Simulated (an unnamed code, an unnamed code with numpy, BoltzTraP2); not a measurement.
# Cu3SeBr (invented, started as antiperovskite): Seebeck coefficient, 600 K against p-type doping, fitted and tested on a withheld row

System: Cu3SeBr (invented, started as antiperovskite), 1 Br, 1 Se and 3 Cu in the cell, space group Pm-3m. Cell as run: a = 4.515, b = 4.515, c = 4.515 Å, angles 90.0, 90.0, 90.0°, 5 atoms. From the study “Band extrema and thermoelectric coefficients of Cu3SeBr (invented, started as antiperovskite)”.

Method: DFT LDA, scalar-relativistic, plane waves, PAW (unnamed code). Settings shared by all rows: cutoff 420 eV. Semilocal functionals usually give gaps that are too small, and light masses that are too light along with them. Spin–orbit coupling is left out, which can shift and split bands of the heavier elements. The structure was built on a prototype and is not known to exist; its stability against other structures was not tested.

Boltzmann transport in rigid bands with a constant relaxation time, without phonon drag. Mean of the diagonal.

Computed values, one withheld:

| p-type doping (cm⁻³) | Seebeck coefficient, 600 K (μV/K) |
| --- | --- |
| 1.000e17 | 939.8 |
| 1.000e18 | ? |
| 3.000e18 | 673.6 |
| 1.000e19 | 570.2 |
| 3.000e19 | 476.2 |
| 1.000e20 | 374.7 |
| 3.000e20 | 286.2 |
| 1.000e21 | 200.5 |

**Question.** Choose a law, fit it, and give the withheld Seebeck coefficient, 600 K (p-type doping = 1.000e18 cm⁻³).

**Law.** For a non-degenerate semiconductor the Seebeck coefficient moves by (k/e) ln 10 = 198 μV/K for each decade of carriers, a straight line in log10 n. Only rows with |S| over 200 μV/K (a picked bound, near the onset of degeneracy) and past any maximum of |S| are used. In symbols, S = c0 + c1 log10 n, with Seebeck coefficient, 600 K in μV/K.

**Fit.** Least squares on 7 rows: the means are 19.3473 for log10 n and 503.029 for the value; the sums about the means are Sxx = 10.8383 and Sxy = -2029.19. So c1 = Sxy/Sxx = -187.223 and c0 = 503.029 − c1 × 19.3473 = 4125.29.

| p-type doping (cm⁻³) | log10 n | computed | fit | computed − fit |
| --- | --- | --- | --- | --- |
| 1.000e17 | 17 | 939.8 | 942.50 | -2.70 |
| 3.000e18 | 18.477 | 673.6 | 665.97 | 7.63 |
| 1.000e19 | 19 | 570.2 | 568.05 | 2.15 |
| 3.000e19 | 19.477 | 476.2 | 478.75 | -2.55 |
| 1.000e20 | 20 | 374.7 | 380.83 | -6.13 |
| 3.000e20 | 20.477 | 286.2 | 291.52 | -5.32 |
| 1.000e21 | 21 | 200.5 | 193.61 | 6.89 |

The slope is -187 μV/K a decade, 94 % of the non-degenerate 198.

**Prediction.** At p-type doping = 1.000e18 cm⁻³, log10 n = 18, so the law predicts 755.28 μV/K. The computed value is 768.0 μV/K, 12.72 above the prediction (1.7 % of it). The row lies between fitted rows, so this is an interpolation. The miss is 2.4 times the rms residual of the fit, 5.21.

Wall times in the study that this comes from, which may hold more runs than are used here (unnamed code, LDA, Cu3SeBr, 5 atoms, cutoff 420 eV), all on 4 threads of AMD EPYC 9R45 (Zen 5), shared host:

| run | k-mesh | dense mesh | runs | wall time |
| --- | --- | --- | --- | --- |
| SCF | 4×4×4 | – | 1 | 0.8 s |
| cell relaxation | 4×4×4 | – | 1 | 3.9 s |
| cell relaxation | 6×6×6 | – | 2 | 1.3 to 2.3 s each |
| SCF, dense-mesh levels and bands, from a saved state | 6×6×6 | 12×12×12 | 1 | 2.1 s |
| SCF and states at listed k-points, from a saved state | 6×6×6 | – | 1 | 2.8 s |

[Hosts, paths, dates, database ids (printed as entryN), source tags and the programs' standing remarks are cut or masked in the printed files.]
